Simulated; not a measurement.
# SnH2C (chair-type functionalised monolayer): the gap up the ladder of methods, part 2 of 2

Which level of theory is worth its cost for the gap of SnH2C (chair-type functionalised monolayer)?

Density functionals, hybrids and G0W0, plane waves, PAW. Known limits of the many-body steps: not at the basis limit; coarse mesh for a sheet; no spin-orbit coupling.

So far. Step 5 (HSE06 on the 6×6×1 mesh): The gap stands +0.89 eV against PBE. Step 6 (PBE0 on the 6×6×1 mesh): The gap stands +1.57 eV against PBE.

In doubt: masses and optical values from hybrid runs of this build are listed as unsure (step 8), which bears on the screening that GW takes from such a start.

## Step 7: G0W0@PBE, 6×6×1 mesh, 659 empty bands, screening to 90 eV, PAW set soft_1 files

Now the one-shot GW correction: screening in the RPA, then the self-energy of the levels asked for. This step takes PAW set soft_1 files.

This step: G0W0 on PBE, plane waves, PAW; PAW set soft_1.

The input, input.yaml:

```yaml
crystal:
  lattice:
    - [3.6052135561, 0.0, 0.0]
    - [-1.8026067781, 3.1222065257, 0.0]
    - [0.0, 0.0, 30.2]
  atoms:
    - { symbol: C, position: [0.3333333333, 0.6666666667, 0.5214790811] }
    - { symbol: Sn, position: [0.6666666667, 0.3333333333, 0.4994250545] }
    - { symbol: H, position: [0.3333333333, 0.6666666667, 0.5579564169] }
    - { symbol: H, position: [0.6666666667, 0.3333333333, 0.4420435831] }
  periodic: [true, true, false]
kpoints:
  mp_grid: { grid: [6, 6, 1] }
hamiltonian:
  xc: pbe
  pseudopotentials: { kind: paw, paw: { folder: soft_1 } }
scf:
  occupations: { method: fixed }
  convergence: { dr2_threshold: 1.0e-10 }
gw:
  n_empty_bands: 659
  ecut_chi: 90.0
  qp_bands: [v2, c2]
  qp_kpoints: band_edges
  screening: { model: contour_deformation }
```

On the command line:

```sh
$ dft run input.yaml --threads 4 --pin off --max-ram 17510MiB --backend cpu --events-out ev --progress --plain --runs-dir out
```

Numbers of over 12 decimals in the logs are rounded to 6 here.

Log:

```text
[...]
Crystal: 4 atoms, lattice volume = 339.938 Å³
Basis set: ecut = 420 eV, 6557 PW (Γ)
Bands: 14, of which v1, the nominal top of the filled ones, is band 10 counted from 1 (9 counted from 0)
Symmetry: 6 space group operations
[...]
k-points: 7 of 36 (time reversal used)
[...]
1    12     -0.6229    -3.6252    -2.0215    -6.1994  0.8483    -0.0630    -0.0701  root
[...]
3     9     -7.2339   -16.5062     2.3119   -12.8333  0.7444    -8.6790    -8.5948  root
     3    10     -6.4526   -17.3186     1.8924   -14.5321  0.7429    -7.3743    -7.3466  root
     3    11     -1.6272    -7.6752    -3.3641   -11.7980  0.7861    -0.8513    -0.8685  root
     3    12     -0.1101    -5.8593    -3.4304   -10.1806  0.7908     0.8072     0.7808  root
[key lines of the parts left out:]
SCF converged after 12 iterations
Free energy (F): -6305.628096 eV
Fermi energy:    -4.908691 eV
```

Wall time 8.1 min (4 threads of Arm Neoverse V1, shared host); peak memory 7.6 GiB.

This step gave:

```yaml
bands_summed: 669
plane_waves_in_the_screening_matrix: 665
g0w0_gap_on_the_mesh: 3.673 eV
k_of_the_valence_top: 0, 0, 0
k_of_the_conduction_bottom: 0, 0, 0
starting_gap_on_the_mesh: 2.159 eV
least_direct_g0w0_gap_on_the_computed_points: 3.673 eV
```

The gap on the mesh goes from 2.16 eV to 3.67 eV, a correction of +1.51 eV. Between the two edge states, bare exchange in place of the xc potential would open the gap by 5.90 eV, and correlation takes back 4.38 eV.

## Step 8: G0W0@HSE06, 6×6×1 mesh, 306 empty bands, screening to 54 eV, PAW set soft_1 files

The same correction from a different start measures what one shot leaves open. Bands and cutoff are not those of the step before, so part of the change comes from them.

This step: G0W0 on HSE06, plane waves, PAW; PAW set soft_1.

input.yaml, as its differences from that of step 7:

```diff
@@ -14,3 +14,3 @@
 hamiltonian:
-  xc: pbe
+  xc: hse06
   pseudopotentials: { kind: paw, paw: { folder: soft_1 } }
@@ -18,6 +18,5 @@
   occupations: { method: fixed }
-  convergence: { dr2_threshold: 1.0e-10 }
 gw:
-  n_empty_bands: 659
-  ecut_chi: 90.0
+  n_empty_bands: 306
+  ecut_chi: 54.0
   qp_bands: [v2, c2]
```

Log:

```text
[...]
Crystal: 4 atoms, lattice volume = 339.938 Å³
Basis set: ecut = 420 eV, 6557 PW (Γ)
Bands: 14, of which v1, the nominal top of the filled ones, is band 10 counted from 1 (9 counted from 0)
Symmetry: 6 space group operations
[...]
k-points: 7 of 36 (time reversal used)
[...]
1    11     -1.2817    -5.0017    -2.2633    -7.9680  0.8524    -0.5718    -0.5787  root
     1    12     -0.3578    -3.5771    -1.5334    -5.6070  0.8913     0.1413     0.1386  root
[...]
3     9     -8.0192   -16.5461     2.1071   -13.6331  0.7926    -8.8376    -8.8251  root
     3    10     -7.1048   -17.3391     1.9021   -15.1439  0.7889    -7.3994    -7.3980  root
     3    11     -1.2560    -7.2292    -2.9390   -11.0096  0.8277    -0.4036    -0.4146  root
     3    12      0.3635    -5.4409    -2.8804    -9.2071  0.8359     1.2621     1.2492  root
[key lines of the parts left out:]
Free energy (F): -6309.872046 eV
Fermi energy:    -5.403575 eV
```

It took 5.8 min on 4 threads; peak memory 2.1 GiB; 22 min of CPU time.

This step gave:

* bands summed: 316
* plane waves in the screening matrix: 301
* G0W0 gap on the mesh: 4.059 eV
* k of the valence top: 0, 0, 0
* k of the conduction bottom: 0, 0, 0
* starting gap on the mesh: 3.044 eV
* least direct G0W0 gap on the computed points: 4.059 eV

Against the run with 6×6×1 mesh, 659 empty bands, screening to 90 eV, PAW set soft_1 files on PBE, the gap moves by +0.39 eV, while the start moved by +0.89 eV.

## Step 9: The ladder

Times are wall times on 4 threads of Arm Neoverse V1, shared host, good to a factor of about two. G0W0 rows are gaps on the mesh, lowered by the amount that the mesh misses the start's edges, a rough step that assumes the same correction there, and left as they are where G0W0 moved an edge. Each GW time includes its own self-consistent start, and the row with a band path holds that path's cost.

```csv
level,mesh,"empty bands, cutoff",gap (eV),least direct gap (eV),time
PBE,6×6×1,-,2.16,2.16,4.1 s
PBE+SOC,9×9×1,-,2.12,2.12,28 s
r2SCAN,9×9×1,-,2.48,2.48,8.9 s
HSE06,6×6×1,-,3.04,3.04,73 s
PBE0,6×6×1,-,3.73,3.73,75 s
G0W0@PBE,6×6×1,"659, 90 eV",3.67,-,8.1 min
G0W0@HSE06,6×6×1,"306, 54 eV",4.06,-,5.8 min
```

## Step 10: What came out

| Property | Result |
| --- | --- |
| PBE | 2.16 eV |
| PBE+SOC | 2.12 eV |
| r2SCAN | 2.48 eV |
| HSE06 | 3.04 eV |
| PBE0 | 3.73 eV |
| G0W0@PBE | 3.67 eV (669 bands) |
| G0W0@HSE06 | 4.06 eV (316 bands) |
| how G0W0 is read | gap on the mesh, lowered by the amount that the mesh misses the start's edges, a rough step that assumes the same correction there |
| known limits | not at the basis limit; coarse mesh for a sheet; no spin-orbit coupling |

**Reading.** The lowest rung within 0.25 eV of G0W0@PBE is PBE0 (3.73 eV), though that yardstick moves with the start of G0W0. Of the functionals, PBE0 lies nearest G0W0@PBE (+0.05 eV), at 0.15 times its time. The G0W0 values span 0.39 eV over their starting points, which themselves span 0.89 eV; the highest and lowest are at different counts of bands, so the spread is not like for like. PBE0 lies 0.68 eV above HSE06, from the long-range exchange that HSE06 screens away. Spin-orbit coupling changes the PBE gap by −0.04 eV; only rows marked SOC hold it. The G0W0 rows differ in bands and cutoff, so their differences hold a basis part of either sign. Bands and cutoff are finite, so the gap is not at the basis limit. The miss can reach some tenths of an eV and take either sign; the mesh is an error of its own. The mesh in the plane is coarse for a sheet; gap and any exciton binding can still move on denser ones.

[Paths, hosts, dates, memory and timing lines, banners, echoed tables and standing remarks are left out of the program output.]

[Logs are printed without paths, hosts, clocks, repeated set-up lines and the standing remarks that a program may print on its own settings, such as how far it seeks lower states.]

[Runs of the session that timed out or met a known fault of the program may be left out.]

[Cells called generated may have been cut or substituted from an entry of the Crystallography Open Database or the Materials Project.]

[Hosts, paths, dates, database ids (printed as entryN), source tags and the programs' standing remarks are cut or masked in the printed files.]
